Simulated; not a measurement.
In doubt: masses and optical values from hybrid runs of this build are listed as unsure, which bears on the screening that GW takes from such a start.

Rows from a G0W0 calculation on WSTe/WSTe (multilayer of trigonal-prismatic sheets) (G0W0 on HSE06, plane waves, PAW; PAW set soft_1; 6×6×1 mesh, 227 empty bands, screening to 39 eV, PAW set soft_1 files), in eV. Spin-orbit coupling is left out.

```tsv
row	Σx	Σc	Vxc	Z
A	-18.63	1.45	-17.68	0.76
B	-13.08	-2.95	-16.64	0.78
C	-13.78	-3.54	-17.93	0.76
D	-18.04	1.08	-17.38	0.77
E	-13.64	-3.43	-17.73	0.76
F	-18.17	1.23	-17.40	0.77
```

Q: Which rows are filled states and which are empty ones, and how can one tell?

Filled: A, D and F. Empty: B, C and E. The sign of Σc tells: for a filled state bare exchange, which holds its interaction with itself, lies below Vxc (Σx − Vxc is -0.7 eV or lower here) and screening gives part back as a positive Σc. For an empty state Σx lies above Vxc (+3.6 eV or more) and the Coulomb hole leaves Σc negative.

Run time: 7.5 min on 4 threads of Arm Neoverse V2, shared host (G0W0, HSE06, TeWS, 6 atoms, k-mesh 6×6×1, cutoff 420 eV, 227 empty bands, screening cutoff 39 eV, contour deformation).

[Paths, hosts, dates, memory and timing lines, banners, echoed tables and standing remarks are left out of the program output.]

[Logs are printed without paths, hosts, clocks, repeated set-up lines and the standing remarks that a program may print on its own settings, such as how far it seeks lower states.]

[Runs of the session that timed out or met a known fault of the program may be left out.]

[Cells called generated may have been cut or substituted from an entry of the Crystallography Open Database or the Materials Project.]

[Hosts, paths, dates, database ids (printed as entryN), source tags and the programs' standing remarks are cut or masked in the printed files.]
